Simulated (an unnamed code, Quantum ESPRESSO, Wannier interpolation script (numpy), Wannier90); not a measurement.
# Do two codes agree on the Hall response of 1T NiSSe monolayer?, part 2 of 2

Aim: run one cell of 1T NiSSe monolayer through two programs and see how far the Hall conductivities agree.

unnamed code, and Quantum ESPRESSO with Wannier90; PBE, plane waves, spinors with spin–orbit coupling; Wannier interpolation.

So far. Step 7 (Sums over the zone): On the meshes from coarse to fine the spin Hall component z:xy at 300 K reads -0.015, -0.015 and -0.015 (hbar/e) e²/h. The value is small. Step 8 (The state with spin–orbit coupling, Quantum ESPRESSO): The run, held to time reversal, converged; its Fermi energy lies at -0.05 eV on this program's zero.

## Step 9: Non-self-consistent run

Level of this step: PBE plane-wave DFT on spinors with spin-orbit coupling, PseudoDojo norm-conserving fully relativistic potentials (Quantum ESPRESSO).

This interface needs every point of a uniform mesh, without symmetry, and many empty states for the outer window.

nscf.in

```
&control
  calculation = 'nscf', prefix = 'w', outdir = './tmp', pseudo_dir = './pseudo', verbosity = 'low'
/
&system
  ibrav = 0, nat = 3, ntyp = 3
  ecutwfc = 83
  occupations = 'smearing', smearing = 'fd', degauss = 0.003675
  nbnd = 112
  noncolin = .true., lspinorb = .true.
  nosym = .true., noinv = .true.
/
&electrons
  conv_thr = 1e-09, mixing_beta = 0.4, mixing_mode = 'plain', electron_maxstep = 100, diago_full_acc = .true.
/
CELL_PARAMETERS angstrom
 3.44159181 0.00000000 -0.00000000
 -1.72079590 2.98050593 0.00000000
 -0.00000000 0.00000000 15.72000000
ATOMIC_SPECIES
 Ni 1.0 Ni.upf
 S 1.0 S.upf
 Se 1.0 Se.upf
ATOMIC_POSITIONS crystal
 Ni -0.00000000 0.00000000 0.50335405
 S 0.33333333 0.66666667 0.57510856
 Se 0.66666667 0.33333333 0.42153739
K_POINTS crystal
25
 0.0000000000 0.0000000000 0.0000000000 0.04000000
 0.0000000000 0.2000000000 0.0000000000 0.04000000
 0.0000000000 0.4000000000 0.0000000000 0.04000000
 ... (the rest of the uniform mesh)
```

On the command line:

```console
$ OMP_NUM_THREADS=1 mpirun -n 4 pw.x -nk 4 -in nscf.in > nscf.out
```

The program printed:

```text
[excerpt: banner, timings and solver notes left out]
[banner, memory and clock lines left out]
     bravais-lattice index     =            0
     lattice parameter (alat)  =       6.5037  a.u.
     unit-cell volume          =    1088.1744 (a.u.)^3
     number of atoms/cell      =            3
     number of atomic types    =            3
     number of electrons       =        40.00
     number of Kohn-Sham states=          112
     kinetic-energy cutoff     =      83.0000  Ry
     charge density cutoff     =     332.0000  Ry
[...]
13.5765  13.5789  14.1599  14.1784  14.2967  14.2992  14.4835  14.4896
    15.0293  15.0413  15.4397  15.4481  15.5673  15.5723  16.1844  16.1872
    16.6893  16.7200  17.0331  17.0411  17.7957  17.7973  18.5287  18.5340
    18.7461  18.7528  19.1191  19.1220  19.5956  19.6093  19.7467  19.7613
    20.7087  20.7530  20.8343  20.8447  21.5828  21.6164  22.3728  22.3845
     the Fermi energy is    -0.0487 ev
     (compare with:    -0.0469 eV, computed in scf)
     XML data file, pseudopotentials, collected wavefunctions
```

Hardware: 4 MPI ranks of Arm Neoverse V2, shared host.

## Step 10: Overlaps, projections and spin matrices

Overlaps between neighbouring points give spreads and the position operator; the spin matrices serve the spin current.

pw2wan.in

```
&inputpp
  outdir = './tmp', prefix = 'w', seedname = 'w'
  write_mmn = .true., write_amn = .true., write_spn = .true., spn_formatted = .true.
/
```

On the command line:

```console
$ OMP_NUM_THREADS=1 mpirun -n 4 pw2wannier90.x -in pw2wan.in > pw2wannier90.out
```

The program printed:

```text
[excerpt: banner, timings and solver notes left out]
[banner, memory and clock lines left out]
     Reading nscf_save data
     ./tmp/w.save/
     IMPORTANT: XC functional enforced from input :
     Exchange-correlation= PBE
                           (   1   4   3   4   0   0   0)
     Any further DFT definition will be discarded
     Please, verify this is what you really want
     Reading collected, re-writing distributed wavefunctions
      Spin CASE ( non-collinear )
  Wannier mode is: standalone
  -----------------
  *** Reading nnkp
  -----------------
[...]
-0.000000    0.000000    2.299129  2  1  1    1.000000
[... cut ...]
  *** Compute  A projections
  Number of local k points =       25
  AMN calculated
  ---------------
  *** Compute  M
  ---------------
  Number of local k points =       25
  MMN calculated
  ------------------
  *** Compute  Spin
  ------------------
  Number of local k points =       25
  SPIN calculated
  *** Orbital terms are not computed
  *** SHC terms are not computed
  ----------------
  *** Write bands
  ----------------
  *** Plot info is not printed
  *** Parity info is not printed
  ------------
  *** Stop pp
  ------------
     Internal routines:
     Internal routines:
```

## Step 11: Subspace and localisation

Wannier90 first disentangles the subspace, then fixes the gauge.

w.win

```
num_wann = 28
num_bands = 94
exclude_bands = 1-18
dis_win_max = 21.09
dis_froz_max = 3.12
dis_num_iter = 200
dis_conv_tol = 1e-7
dis_mix_ratio = 0.8
num_iter = 200
conv_tol = 1e-6
conv_window = 4
num_print_cycles = 50
guiding_centres = true
spinors = true
spn_formatted = true
write_u_matrices = true
begin projections
f=-0.000000,0.000000,0.503354:s;d
f=0.333333,0.666667,0.575109:s;p
f=0.666667,0.333333,0.421537:s;p
end projections
begin unit_cell_cart
ang
 3.44159181 0.00000000 -0.00000000
 -1.72079590 2.98050593 0.00000000
 -0.00000000 0.00000000 15.72000000
end unit_cell_cart
begin atoms_frac
Ni -0.00000000 0.00000000 0.50335405
S 0.33333333 0.66666667 0.57510856
Se 0.66666667 0.33333333 0.42153739
end atoms_frac
mp_grid = 5 5 1
begin kpoints
 0.0000000000 0.0000000000 0.0000000000
 0.0000000000 0.2000000000 0.0000000000
 0.0000000000 0.4000000000 0.0000000000
 ... (the rest of the uniform mesh)
end kpoints
```

On the command line:

```console
$ OMP_NUM_THREADS=1 mpirun -n 4 wannier90.x w > wannier90.out
```

The program printed:

```text
[excerpt: banners, tables of k-points and intermediate centres left out]
                                    SYSTEM
                                    ------
                              Lattice Vectors (Ang)
                    a_1     3.441592   0.000000  -0.000000
                    a_2    -1.720796   2.980506   0.000000
                    a_3    -0.000000   0.000000  15.720000
                   Unit Cell Volume:     161.25081  (Ang^3)
                        Reciprocal-Space Vectors (Ang^-1)
                    b_1     1.825663   1.054047   0.000000
[...]
 All done: wannier90 exiting
```

Hardware: 4 MPI ranks.

Wannier90's subspace iteration was stopped at its cap, which is common practice; the check of the interpolation is the first test of the model.

Read from the output:

```
gauge-invariant spread : 23.35 Å²
diagonal spread        : 0.03927 Å²
off-diagonal spread    : 4.047 Å²
total spread           : 27.44 Å²
```

Interpolated by postw90 (geninterp) along a path through the zone, the model misses the run's bands near the Fermi energy by 13 meV r.m.s. (61 meV at most).

## Step 12: Sums over the zone

The same sums are made on Wannier90's model.

A script takes Wannier90's subspace and gauge as they are, with no iterations of its own, and reads the exact spin matrices. Pairs of states closer than 0.02 eV are damped in the spin and orbital sums (the key broadening serves the optics alone). Meshes are rounded to multiples of the Wannier mesh, and the results are averaged over the point group, which imposes its zeros and equalities. The cell holds 15.7 Å along the normal, vacuum included. Logs give S/cm of that cell; tables and results give the sheet's conductance, and components with a current or field along the normal have no meaning.

berry.in

```
seed = w
model = wannier90
reduce_mesh = true
fermi_energy = -0.01031
temperature = 300
threads = 4
meshes = 55 55 1  115 115 1  175 175 1
outer_window = -15.24 21.09
frozen_window = -15.24 3.12
broadening = 0.2
plane = -0.5 -0.5 -0.0  1 0 0  0 1 0
plane_points = 61
```

On the command line:

```console
$ python berry.py berry.in
```

The program printed:

```text
Wannier interpolation of Berry-phase quantities

 bands 94, functions 28, k-points 25 (5 5 1), neighbours 8
 states in the outer window: 80 to 92; frozen: 26 to 26
 subspace: Omega_I = 23.3537 A^2 [...]; least singular value of the projections 2.58e-01; [...]; share on the trial orbitals 0.9280
 total spread 27.4402 A^2
   n      centre (A)                     spread (A^2)
   1    0.0000   -0.0001    6.9017     1.5150
   2    0.0000   -0.0001    6.9017     1.5150
   3    0.0000   -0.0002    7.9551     0.5207
   4    0.0000   -0.0002    7.9551     0.5207
   5    0.0000   -0.0018    7.9059     0.5094
   6    0.0000   -0.0018    7.9059     0.5094
[...]
sums are averaged over 12 operations of the point group (6 with time reversal)
 model ready after 1 s

 anomalous Hall conductivity at the Fermi level (S/cm)
   mesh            T = 0: yz          zx          xy    |  T: yz          zx          xy       seconds   points summed
   55   55    1          0.0         0.0         0.0  |         0.0         0.0         0.0       1.0      3025
  115  115    1          0.0         0.0         0.0  |         0.0         0.0         0.0       0.5      1400
  175  175    1          0.0         0.0         0.0  |         0.0         0.0         0.0       1.0      3000
 mesh 55 55 1: spin Hall z:xy x:yz y:zx      -2.0       0.1       0.5; orbital    -543.4    -190.0    -172.7; Nernst   0.000   0.000   0.000
 mesh 115 115 1: spin Hall z:xy x:yz y:zx      -2.0       0.1       0.5; orbital    -543.3    -190.0    -172.8; Nernst   0.000   0.000   0.000
 mesh 175 175 1: spin Hall z:xy x:yz y:zx      -1.9       0.1       0.5; orbital    -543.3    -190.0    -172.8; Nernst   0.000   0.000   0.000
 largest part removed by the averaging on the shifted mesh 55 55 1 (noise of model and mesh): ahc 0, shc 0, ohc 1

 at the Fermi level, T = 300 K: states below 22.002, density of states 0.057 /eV a cell
[...]
plasma energies xx yy zz (eV):    0.148    0.148    0.000
[...]
spin Hall conductivity ((hbar/e) S/cm); rows current, columns field
   x        -0.1        0.0        0.0
             0.0        0.1        0.1
             0.0       -0.5        0.0
   y         0.0        0.1       -0.1
             0.1        0.0        0.0
             0.5        0.0        0.0
   z         0.0       -1.9        0.0
             1.9        0.0        0.0
             0.0        0.0        0.0
 orbital (atom-centred) Hall conductivity ((hbar/e) S/cm); rows current, columns field
   x        12.0        0.0        0.0
             0.0      -12.0     -190.0
             0.0      172.8        0.0
   y         0.0      -12.0      190.0
           -12.0        0.0        0.0
          -172.8        0.0        0.0
   z         0.0     -543.3        0.0
           543.3        0.0        0.0
             0.0        0.0        0.0
[...]
curvature map on 61 x 61 points: largest |Omega| x y z (A^2)        1.7        2.0        7.8

 done after 5 s
```

It took 5.1 s on 4 threads; peak memory 0.19 GiB; 12 s of CPU time.

The model follows the run's bands within 1.63 eV of the Fermi energy to 13 meV r.m.s. and 61 meV at worst, inside the 50 and 400 meV that were set as limits.

On the meshes from coarse to fine the spin Hall component z:xy at 300 K reads -0.008, -0.008 and -0.008 (hbar/e) e²/h. The value is small.

## Step 13: Side by side

Potentials: PAW in the unnamed code, norm-conserving in Quantum ESPRESSO. Cutoffs 420 and 1129.3 eV, self-consistent meshes 7×7×1 and 7×7×1, smearing 0.05 and 0.05 eV.

| quantity | unnamed code | Quantum ESPRESSO |
| --- | --- | --- |
| spin Hall conductivity ((hbar/e) e²/h) | -0.015 | -0.008 |
| miss along the path near the Fermi energy, r.m.s. (eV) | 0.01615 | 0.0134 |

The runs together. Spin Hall conductivity against shift of the Fermi energy, zero at the neutral filling; values in (hbar/e) e²/h:

| shift of the Fermi energy (eV) | unnamed code | Quantum ESPRESSO |
| --- | --- | --- |
| -1.50 | -0.128 | -0.452 |
| -1.35 | 0.25 | 0.11 |
| -1.20 | 0.433 | 0.352 |
| -1.05 | 0.472 | 0.413 |
| -0.95 | 0.326 | 0.274 |
| -0.80 | 0.308 | 0.237 |
| -0.65 | 1.00 | 0.959 |
| -0.50 | 0.554 | 0.573 |
| -0.35 | 0.439 | 0.353 |
| -0.20 | 0.16 | 0.097 |
| -0.05 | -0.013 | -0.008 |
| 0.00 | -0.015 | -0.008 |
| 0.05 | -0.014 | -0.004 |
| 0.20 | 0.018 | 0.013 |
| 0.35 | -0.261 | -0.231 |
| 0.50 | -0.112 | -0.029 |
| 0.65 | -0.173 | -0.339 |
| 0.80 | 0.059 | -0.215 |
| 0.95 | 0.488 | 0.362 |
| 1.05 | 0.452 | 0.421 |
| 1.20 | 0.497 | 0.458 |
| 1.35 | 0.561 | 0.609 |
| 1.50 | 0.22 | 0.272 |

## Step 14: What came out

```yaml
spin_hall_conductivity_dft: -0.015 (hbar/e) e²/h
spin_hall_conductivity_quantum_espresso: -0.008 (hbar/e) e²/h
direct_gap_between_filled_and_empty_bands: open
z_index_of_the_sheet: 0
```

What this shows: At the Fermi energy the spin Hall values are small in both programs, -0.015 and -0.008. The Z₂ index is 0: no edge states are protected by time reversal. The zeros of the two scans lie at different places in the gap, so features outside it appear shifted against each other. Both models are summed by one script on like meshes, so this tests the states and the Wannier functions, not the sum. The spin operators differ too: projected for the unnamed code, exact for Quantum ESPRESSO. The orbital Hall values in the logs, -2.10 and -2.21, use the same shells but different trial orbitals. Only the intrinsic part is computed; wherever there are carriers, scattering adds side-jump and skew parts of either sign.

[Logs and program files are shortened in this print: banners, set-up blocks, solver, clock and traceback lines can be left out without a mark of their own.]

[Logs are printed without paths, hosts, clocks, repeated set-up lines and the standing remarks that a program may print on its own settings, such as how far it seeks lower states.]

[Hosts, paths, dates, database ids (printed as entryN), source tags and the programs' standing remarks are cut or masked in the printed files.]

[Where a cell is said to come from a database of computed structures, the database is the Materials Project.]

[Lattice constants of own cells that a recipe calls measured were typed without a cited source.]

[This study's Quantum ESPRESSO runs used version 7.5.]
